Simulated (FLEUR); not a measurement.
# 1 ML Fe on Ru(0001), fcc site, 2 substrate layers: from one collinear state to anisotropy, exchange couplings and Dzyaloshinskii–Moriya interaction

One state of 1 ML Fe on Ru(0001), fcc site, 2 substrate layers is converged without symmetry. Force theorems then give its anisotropy, exchange couplings and Dzyaloshinskii–Moriya interaction.

Program: FLEUR MaX-R8.1. Level of theory: LDA (VWN); all-electron FLAPW film, Dirac cores, scalar-relativistic bands. Results are calculated unless marked as measured.

**1. Starting point**

The cell holds 3 atoms: 2 Ru and 1 Fe. Cell: a = 2.706 Å, b = 2.706 Å, c = 18.235 Å, α = 90.0°, β = 90.0°, γ = 120.0°. Pseudomorphic film on a typed substrate lattice, hard-sphere layer spacings, unrelaxed. Vacuum lies along c.

**2. The magnetic state**

The force theorems are single passes in this state's potential, so it has to be converged first.

No symmetry is used, so that later steps may turn the spins freely; k and −k are joined. FLEUR takes the sheet as a true film: the images along c are dropped, heights are typed in bohr, and the vacuum on both sides is semi-infinite. inpgen writes inp.xml from crystal.txt; cutoffs, mixing, functional, smearing and local orbitals are then set in the file. The k list scf (kpts.xml, not shown) is a Γ-centred 14×14×1 mesh; where the ranks do not divide the number of points, some are split in two of half the weight.

Input file inp.xml:

```
<?xml version="1.0" encoding="UTF-8" standalone="no"?>
<fleurInput fleurInputVersion="0.39">
   <comment>
      FeRu2
   </comment>
   <calculationSetup>
      <cutoffs Kmax="3.6" Gmax="12.6" GmaxXC="12.6" numbands="0"/>
      <scfLoop itmax="120" minDistance="0.00002" maxIterBroyd="15" imix="Anderson" alpha="0.03" precondParam="0.0" spinf="2.0" sdNocoIR="T"/>
      <coreElectrons ctail="F" frcor="F" kcrel="0" coretail_lmax="0"/>
      <xcFunctional name="vwn" relativisticCorrections="F"/>
      <magnetism jspins="2" l_noco="F" l_ss="F">
         <qss>0.0 0.0 0.0</qss>
         <mtNocoParams l_mperp="F" l_mtNocoPot="F" l_relaxSQA="F" mag_mixing_scheme="0" mix_RelaxWeightOffD="1.0" l_constrained="F" mix_constr="1.0"/>
         <sourceFreeMag l_sourceFree="F" l_scaleMag="F" mag_scale="1.0"/>
      </magnetism>
      <soc l_soc="F" theta="0.0" phi="0.0" spav="F"/>
      <expertModes spex="0" secvar="F"/>
      <geometryOptimization l_f="F" forcealpha="1.0" forcemix="BFGS" epsdisp="0.00001" epsforce="0.00001"/>
      <ldaU l_linMix="F" mixParam="0.05" spinf="1.0"/>
   </calculationSetup>
   <cell>
      <bzIntegration valenceElectrons="44.0" mode="hist" fermiSmearingEnergy="0.00036749">
         <kPointListSelection listName="scf"/>
         <xi:include xmlns:xi="http://www.w3.org/2001/XInclude" href="kpts.xml"> </xi:include>
      </bzIntegration>
      <xi:include xmlns:xi="http://www.w3.org/2001/XInclude" href="sym.xml"> </xi:include>
      <filmLattice scale="1.0" dVac="13.5" dTilda="16.0">
         <bravaisMatrixFilm>
            <row-1>    5.1132214524806576    -0.0000001170874307</row-1>
            <row-2>   -2.5566106248470737     4.4281797315674236</row-2>
         </bravaisMatrixFilm>
         <vacuumEnergyParameters vacuum="1" spinUp="-.25" spinDown="-.25"/>
         <vacuumEnergyParameters vacuum="2" spinUp="-.25" spinDown="-.25"/>
      </filmLattice>
   </cell>
   <atomSpecies>
      <species name="Ruthenium (Ru)" element="Ru" atomicNumber="44">
         <mtSphere radius="2.35" gridPoints="777" logIncrement="0.016"/>
         <atomicCutoffs lmax="8" lnonsphr="6"/>
         <electronConfig flipSpins="F">
            <coreConfig>(1s1/2) (2s1/2) (2p1/2) (2p3/2) (3s1/2) (3p1/2) (3p3/2) (4s1/2) (3d3/2) (3d5/2)</coreConfig>
            <valenceConfig>(4p1/2) (4p3/2) (5s1/2) (4d3/2) (4d5/2)</valenceConfig>
            <stateOccupation state="(5s1/2)" spinUp="0.500000" spinDown="0.500000"/>
            <stateOccupation state="(4d3/2)" spinUp="1.400000" spinDown="1.400000"/>
            <stateOccupation state="(4d5/2)" spinUp="2.100000" spinDown="2.100000"/>
         </electronConfig>
         <energyParameters s="5" p="5" d="4" f="4"/>
         <lo type="SCLO" l="1" n="4" eDeriv="0"/>
      </species>
      <species name="Iron (Fe) 2.800" element="Fe" atomicNumber="26">
         <mtSphere radius="2.35" gridPoints="777" logIncrement="0.016"/>
         <atomicCutoffs lmax="8" lnonsphr="6"/>
         <electronConfig flipSpins="F">
            <coreConfig>(1s1/2) (2s1/2) (2p1/2) (2p3/2)</coreConfig>
            <valenceConfig>(3s1/2) (3p1/2) (3p3/2) (4s1/2) (3d3/2) (3d5/2)</valenceConfig>
            <stateOccupation state="(3d3/2)" spinUp="1.4" spinDown="1.0"/>
            <stateOccupation state="(3d5/2)" spinUp="3.0" spinDown="0.6"/>
         </electronConfig>
         <energyParameters s="4" p="4" d="3" f="4"/>
         <lo type="SCLO" l="0" n="3" eDeriv="0"/>
         <lo type="SCLO" l="1" n="3" eDeriv="0"/>
      </species>
   </atomSpecies>
   <atomGroups>
      <atomGroup species="Ruthenium (Ru)">
         <filmPos label="                   1">.0000000000 .0000000000 -4.0019024243</filmPos>
         <force calculate="T" relaxXYZ="TTT"/>
         <nocoParams  alpha="0.0" beta="0.0"/>
      </atomGroup>
      <atomGroup species="Ruthenium (Ru)">
         <filmPos label="                   2">-1.000/3.000 1.000/3.000 .0439364309</filmPos>
         <force calculate="T" relaxXYZ="TTT"/>
         <nocoParams  alpha="0.0" beta="0.0"/>
      </atomGroup>
      <atomGroup species="Iron (Fe) 2.800">
         <filmPos label="                   3">1.000/3.000 -1.000/3.000 4.0019024243</filmPos>
         <force calculate="T" relaxXYZ="TTT"/>
         <nocoParams  alpha="0.0" beta="0.0"/>
      </atomGroup>
   </atomGroups>
   <output dos="F" band="F" slice="F">
      <bandDOS minEnergy="-.5*Htr" maxEnergy="0.5*Htr" sigma="0.015" storeEVData="T"/>
      <plotting iplot="0" polar="F">
         <plot TwoD="T" vec1="  1.0  0.0  0.0" vec2="  0.0  1.0  0.0" vec3="  0.0  0.0  1.0" zero="  0.0  0.0 -0.5" file="plot"/>
      </plotting>
      <moessbauerParams electricFieldGradient="F" isomerShift="F" coreHyperfine="F" valenceHyperfine="F"/>
   </output>
</fleurInput>
```

Input file crystal.txt:

```
FeRu2
&input film=T cartesian=F /
2.70580026699  -0.00000006196  0.00000000000
-1.35290007984  2.34329179976  0.00000000000
0.00000000000  0.00000000000  1.00000000000
1.8897261246
1.0 1.0 1.0

3
44 0.00000000000  0.00000000000  -4.00190242426
44 0.66666666667  0.33333333333  0.04393643088
26 0.33333333333  0.66666666667  4.00190242426 : 2.800

&kpt div1=14 div2=14 div3=1 gamma=T /
```

Run with:

```
> OMP_NUM_THREADS=1 inpgen -f crystal.txt -nosym -noco > inpgen.log  # inp.xml is then edited as shown
> OMP_NUM_THREADS=1 mpirun -n 8 fleur_MPI > fleur.log
```

The log of the run:

```text
Welcome to FLEUR        (www.flapw.de)
      MaX-Release 8.1          (www.max-centre.eu)

 ========== k-point set info ==========
 Selected k-point list: scf
 k-point list type: mesh
 0 x 0 x 0
 Number of k points: 104

 ------------Calculation Setup---------------------------
 Number of MPI-tasks      :            8
 Number of PE/node        :            8
 Number of OMP-threads    :            1
 k-points in parallel     :            8
 pe's per k-point         :            1
 No of k-point loops      :           13
 Eigenvalue solver        :       lapack
 Number of basis functions:          309
 Approximate size of matrices (H+S) per k-point:         0.003 GB
 --------------------------------------------------------
 Iteration:     1   Distance:      32.36869621 me/bohr^3
 Iteration:     2   Distance:      45.08508593 me/bohr^3
 Iteration:     3   Distance:      21.89436430 me/bohr^3
 Iteration:     4   Distance:      22.61773455 me/bohr^3
 Iteration:     5   Distance:      21.60791266 me/bohr^3
 Iteration:     6   Distance:      11.64625144 me/bohr^3
 Iteration:     7   Distance:      13.23423492 me/bohr^3
 Iteration:     8   Distance:       5.42355238 me/bohr^3
 Iteration:     9   Distance:       5.27011719 me/bohr^3
 Iteration:    10   Distance:       4.44829307 me/bohr^3
[... 29 iterations left out ...]
 Iteration:    40   Distance:       0.00024785 me/bohr^3
 Iteration:    41   Distance:       0.00013134 me/bohr^3
 Iteration:    42   Distance:       0.00010771 me/bohr^3
 Iteration:    43   Distance:       0.00004470 me/bohr^3
 Iteration:    44   Distance:       0.00006116 me/bohr^3
 Iteration:    45   Distance:       0.00004550 me/bohr^3
 Iteration:    46   Distance:       0.00004262 me/bohr^3
 Iteration:    47   Distance:       0.00002029 me/bohr^3
 Iteration:    48   Distance:       0.00003403 me/bohr^3
 Iteration:    49   Distance:       0.00000916 me/bohr^3

 ********************************************************************
 Run finished successfully
 Stop message:
   all done
 ********************************************************************

--- out.xml (last complete iteration) ---
<iteration numberForCurrentRun="   49" overallNumber="   49">
         [... left out ...]
         <bandgap value="0.0000000478" units="eV"/>
         <sumValenceSingleParticleEnergies value="-46.7370040964" units="Htr"/>
         <FermiEnergy value="-0.1759675171" units="Htr"/>
         <valenceDensity>
            <mtCharges spin="1">
               <mtCharge atomType="1" total="5.9775457" s="0.1537372" p="3.0822441" d="2.7198596" f="0.0170119"/>
               <mtCharge atomType="2" total="6.0377068" s="0.1587669" p="3.1149863" d="2.7345284" f="0.0234024"/>
               <mtCharge atomType="3" total="8.6753995" s="1.1988975" p="3.1376813" d="4.3259280" f="0.0098071"/>
            </mtCharges>
            <mtCharges spin="2">
               <mtCharge atomType="1" total="6.1572153" s="0.1590360" p="3.0859684" d="2.8896287" f="0.0178123"/>
               <mtCharge atomType="2" total="6.1834083" s="0.1631673" p="3.1247771" d="2.8672394" f="0.0224620"/>
               <mtCharge atomType="3" total="6.1425725" s="1.1955860" p="3.1382932" d="1.7967816" f="0.0091502"/>
            </mtCharges>
            <spinDependentCharge spin="1" total="23.0871073" interstitial="2.2769603" mtSpheres="20.6906520" vacuum1="0.0552040" vacuum2="0.0642910"/>
            <spinDependentCharge spin="2" total="20.9128930" interstitial="2.3097721" mtSpheres="18.4831961" vacuum1="0.0438450" vacuum2="0.0760797"/>
            <totalCharge value="44.0000002738"/>
         </valenceDensity>
         [... left out ...]
         <allElectronCharges>
            <spinDependentCharge spin="1" total="58.0871073" interstitial="2.2823778" mtSpheres="55.6852345" vacuum1="0.0552040" vacuum2="0.0642910"/>
            <spinDependentCharge spin="2" total="55.9128930" interstitial="2.3151860" mtSpheres="53.4777822" vacuum1="0.0438450" vacuum2="0.0760797"/>
            <totalCharge value="114.0000002909"/>
         </allElectronCharges>
         <magneticMomentsInMTSpheres units="muBohr">
            <globalMagMoment atomType="1" vec="0.00000   0.00000  -0.17967"/>
            <localMagMoment atomType="1" vec="0.00000   0.00000  -0.17967"/>
            <globalMagMoment atomType="2" vec="0.00000   0.00000  -0.14570"/>
            <localMagMoment atomType="2" vec="0.00000   0.00000  -0.14570"/>
            <globalMagMoment atomType="3" vec="0.00000   0.00000   2.53283"/>
            <localMagMoment atomType="3" vec="0.00000   0.00000   2.53283"/>
         </magneticMomentsInMTSpheres>
         <moessbauerParams unitsHFF="kG" unitsIS="e/bohr^3" unitsEFG="Htr/bohr^2">
         </moessbauerParams>
         <totalEnergy value="   -10325.3863648673" units="Htr">
            <sumOfEigenvalues value="    -6193.6737353031">
               <coreElectrons value="-6146.9367312067"/>
               <valenceElectrons value="-46.7370040964"/>
            </sumOfEigenvalues>
            <densityCoulombPotentialIntegral value="-16485.5379260281"/>
            <densityEffectivePotentialIntegral value="-16899.4159021294"/>
            <chargeDenXCDenIntegral value="-312.2861941373"/>
            <FockExchangeEnergyValence value="0.0000000000"/>
            <FockExchangeEnergyCore value="0.0000000000"/>
            <atomTypeDependentContributions atomType="1">
               <electronNucleiInteractionDifferentMTs value="5464.5177429645"/>
               <MadelungTerm value="-12.4549197304"/>
            </atomTypeDependentContributions>
            <atomTypeDependentContributions atomType="2">
               <electronNucleiInteractionDifferentMTs value="5465.4048289948"/>
               <MadelungTerm value="-11.4394330454"/>
            </atomTypeDependentContributions>
            <atomTypeDependentContributions atomType="3">
               <electronNucleiInteractionDifferentMTs value="1517.9081419823"/>
               <MadelungTerm value="-4.3483078249"/>
            </atomTypeDependentContributions>
            <tkbTimesEntropy value="0.0000733748"/>
            <freeEnergy value="-10325.3864382421"/>
            <extrapolationTo0K value="-10325.3864015547"/>
         </totalEnergy>
         <densityConvergence units="me/bohr^3">
            <chargeDensity spin="1" distance="0.0000044557"/>
            <chargeDensity spin="2" distance="0.0000070185"/>
            <overallChargeDensity distance="0.0000091575"/>
            <spinDensity distance="0.0000073732"/>
         </densityConvergence>
      </iteration>
```

Elapsed: 2.3 min, on 8 MPI ranks of Intel Xeon at 2.60GHz (Ice Lake), shared host; peak memory 1.4 GiB; 18 min of CPU time.

Spin moment in the muffin-tin sphere by atom:

```tsv
atom	spin moment in the muffin-tin sphere (μB)
Ru1	-0.18
Ru2	-0.15
Fe3	2.53
```

Read from the output:

```yaml
free_energy: -280968.0785 eV
program_s_band_gap_on_this_mesh_in_a_metal_only_a_level_spacing: 4.78e-8 eV
magnetization: 2.174 μB
final_state: ferromagnetic, with opposed induced moments
```

After 49 cycles the largest moment stands at 2.53 μB.

**3. Energy against the direction of the moments**

Anisotropy is a small difference, so it is taken from sums over occupied states at a frozen potential, where most errors cancel.

One pass with spin–orbit coupling for each direction, from the saved density. The k list mae (kpts.xml, not shown) is a Γ-centred 27×27×1 mesh.

Edit inp.xml of step 2 so:

```diff
@@ -6,4 +6,4 @@
    <calculationSetup>
-      <cutoffs Kmax="3.6" Gmax="12.6" GmaxXC="12.6" numbands="0"/>
-      <scfLoop itmax="120" minDistance="0.00002" maxIterBroyd="15" imix="Anderson" alpha="0.03" precondParam="0.0" spinf="2.0" sdNocoIR="T"/>
+      <cutoffs Kmax="3.6" Gmax="12.6" GmaxXC="12.6" numbands="116"/>
+      <scfLoop itmax="1" minDistance="0.00002" maxIterBroyd="15" imix="Anderson" alpha="0.03" precondParam="0.0" spinf="2.0" sdNocoIR="T"/>
       <coreElectrons ctail="F" frcor="F" kcrel="0" coretail_lmax="0"/>
@@ -15,3 +15,3 @@
       </magnetism>
-      <soc l_soc="F" theta="0.0" phi="0.0" spav="F"/>
+      <soc l_soc="T" theta="0.0" phi="0.0" spav="F"/>
       <expertModes spex="0" secvar="F"/>
@@ -22,3 +22,3 @@
       <bzIntegration valenceElectrons="44.0" mode="hist" fermiSmearingEnergy="0.00036749">
-         <kPointListSelection listName="scf"/>
+         <kPointListSelection listName="mae"/>
          <xi:include xmlns:xi="http://www.w3.org/2001/XInclude" href="kpts.xml"> </xi:include>
@@ -87,2 +87,5 @@
    </output>
+   <forceTheorem>
+      <MAE theta="0.0 1.5707963 1.5707963" phi="0.0 0.0 1.5707963"/>
+   </forceTheorem>
 </fleurInput>
```

Run with:

```
> OMP_NUM_THREADS=1 mpirun -n 8 fleur_MPI -warn_only > fleur.log
```

The log of the run:

```text
[banner, memory and clock lines left out]
Welcome to FLEUR        (www.flapw.de)
      MaX-Release 8.1          (www.max-centre.eu)

 ========== k-point set info ==========
 Selected k-point list: mae
 k-point list type: mesh
 0 x 0 x 0
 Number of k points: 736

 [... set-up left out ...]
 ********************************************************************
 Run finished successfully
 Stop message:
   Forcetheorem MAE
 ********************************************************************

--- out.xml (force theorem) ---
<Forcetheorem_MAE Angles="3" units="Htr">
            <Angle theta="0.0000000" phi="0.0000000" ev-sum="-46.746087770"/>
            <Angle theta="1.5707963" phi="0.0000000" ev-sum="-46.746092926"/>
            <Angle theta="1.5707963" phi="1.5707963" ev-sum="-46.746093076"/>
         </Forcetheorem_MAE>
```

Elapsed: 74 s, on 8 MPI ranks; peak memory 2.6 GiB.

Anisotropy energies, by row:

```tsv
axis	x	y	z	band energy less the first axis' (meV a cell)
z	0	0	1	0
x	1	0	0	-0.1403
y	0	1	0	-0.1444
```

Shape anisotropy is not in these numbers.

**4. Cone spirals**

A narrow cone is a small rotation, for which the force theorem holds; spirals of any q fit in this cell.

All spins tilt by 20° and precess with wavevector q. The points are the irreducible ones of a 6×6×1 mesh. The k list spirals (kpts.xml, not shown) is a Γ-centred 12×12×1 mesh.

Edit inp.xml of step 3 so:

```diff
@@ -6,3 +6,3 @@
    <calculationSetup>
-      <cutoffs Kmax="3.6" Gmax="12.6" GmaxXC="12.6" numbands="116"/>
+      <cutoffs Kmax="3.6" Gmax="12.6" GmaxXC="12.6" numbands="0"/>
       <scfLoop itmax="1" minDistance="0.00002" maxIterBroyd="15" imix="Anderson" alpha="0.03" precondParam="0.0" spinf="2.0" sdNocoIR="T"/>
@@ -10,3 +10,3 @@
       <xcFunctional name="vwn" relativisticCorrections="F"/>
-      <magnetism jspins="2" l_noco="F" l_ss="F">
+      <magnetism jspins="2" l_noco="T" l_ss="T">
          <qss>0.0 0.0 0.0</qss>
@@ -15,3 +15,3 @@
       </magnetism>
-      <soc l_soc="T" theta="0.0" phi="0.0" spav="F"/>
+      <soc l_soc="F" theta="0.0" phi="0.0" spav="F"/>
       <expertModes spex="0" secvar="F"/>
@@ -22,3 +22,3 @@
       <bzIntegration valenceElectrons="44.0" mode="hist" fermiSmearingEnergy="0.00036749">
-         <kPointListSelection listName="mae"/>
+         <kPointListSelection listName="spirals"/>
          <xi:include xmlns:xi="http://www.w3.org/2001/XInclude" href="kpts.xml"> </xi:include>
@@ -67,3 +67,3 @@
          <force calculate="T" relaxXYZ="TTT"/>
-         <nocoParams  alpha="0.0" beta="0.0"/>
+         <nocoParams  alpha="0.0" beta="0.3490659"/>
       </atomGroup>
@@ -72,3 +72,3 @@
          <force calculate="T" relaxXYZ="TTT"/>
-         <nocoParams  alpha="0.0" beta="0.0"/>
+         <nocoParams  alpha="0.0" beta="0.3490659"/>
       </atomGroup>
@@ -77,3 +77,3 @@
          <force calculate="T" relaxXYZ="TTT"/>
-         <nocoParams  alpha="0.0" beta="0.0"/>
+         <nocoParams  alpha="0.0" beta="0.3490659"/>
       </atomGroup>
@@ -88,3 +88,11 @@
    <forceTheorem>
-      <MAE theta="0.0 1.5707963 1.5707963" phi="0.0 0.0 1.5707963"/>
+      <spinSpiralDispersion>
+         <q>0.00000000 0.00000000 0.00000000</q>
+         <q>0.00000000 0.16666667 0.00000000</q>
+         <q>0.00000000 0.33333333 0.00000000</q>
+         <q>0.00000000 0.50000000 0.00000000</q>
+         <q>0.16666667 0.16666667 0.00000000</q>
+         <q>0.16666667 0.33333333 0.00000000</q>
+         <q>0.33333333 0.33333333 0.00000000</q>
+      </spinSpiralDispersion>
    </forceTheorem>
```

The log of the run:

```text
[banner, memory and clock lines left out]
Welcome to FLEUR        (www.flapw.de)
      MaX-Release 8.1          (www.max-centre.eu)
 qss = 0 ; not a spin-spiral!

 ========== k-point set info ==========
 Selected k-point list: spirals
 k-point list type: mesh
 0 x 0 x 0
 Number of k points: 144

 [... set-up left out ...]
 ********************************************************************
 Run finished successfully
 Stop message:
   Forcetheorem:SpinSpiralDispersion
 ********************************************************************

--- out.xml (force theorem) ---
<Forcetheorem_SSDISP qvectors="7" units="Htr">
            <Entry q="1" ev-sum="-46.7363653"/>
            <Entry q="2" ev-sum="-46.7365401"/>
            <Entry q="3" ev-sum="-46.7366216"/>
            <Entry q="4" ev-sum="-46.7365600"/>
            <Entry q="5" ev-sum="-46.7366430"/>
            <Entry q="6" ev-sum="-46.7365497"/>
            <Entry q="7" ev-sum="-46.7364780"/>
         </Forcetheorem_SSDISP>
```

Wall time 35 s (8 MPI ranks); peak memory 1.4 GiB.

Spiral energies, by row:

```tsv
q1	q2	q3	band energy less that at q = 0 (meV a cell)
0	0	0	0
0	0.1667	0	-4.757
0	0.3333	0	-6.974
0	0.5	0	-5.298
0.1667	0.1667	0	-7.557
0.1667	0.3333	0	-5.018
0.3333	0.3333	0	-3.067
```

**5. The spin model**

Energy differences over sin² of the cone give J(q); symmetry fills the mesh, and a Fourier sum gives the pairs.

Table of the J, nearest shells first. Convention: E = -sum over ordered pairs of J e_i.e_j, unit vectors; induced moments turn with the spiral.

```tsv
from	to	distance (Å)	count	J (meV)
Fe3	Fe	2.71	6	-0.440
Fe3	Fe	4.69	6	-4.85
Fe3	Fe	5.41	6	-2.34
Fe3	Fe	7.16	12	-0.0678
```

Pairs that symmetry makes alike are averaged. Farther pairs are folded with their periodic images: they enter the temperatures but not the table.

Derived from these couplings:

```
distance up to which pairs are told from their periodic images                      : 8.117 Å
largest imaginary part left by the Fourier sum                                      : 1.38e-15 meV
wavevector of the mean-field order                                                  : 0.1667, 0.1667, 0 reciprocal lattice
energy of the cheapest spiral on the q mesh, over sin² of its cone, a magnetic atom : -64.60 meV
its wavevector                                                                      : 0.1667, 0.1667, 0 reciprocal lattice
ordering temperature, mean field                                                    : 136.1 K
```

[end of part 1 of 2]

[Logs and program files are shortened in this print: banners, set-up blocks, solver, clock and traceback lines can be left out without a mark of their own.]

[Logs are printed without paths, hosts, clocks, repeated set-up lines and the standing remarks that a program may print on its own settings, such as how far it seeks lower states.]

[Hosts, paths, dates, database ids (printed as entryN), source tags and the programs' standing remarks are cut or masked in the printed files.]

[Where a cell is said to come from a database of computed structures, the database is the Materials Project.]
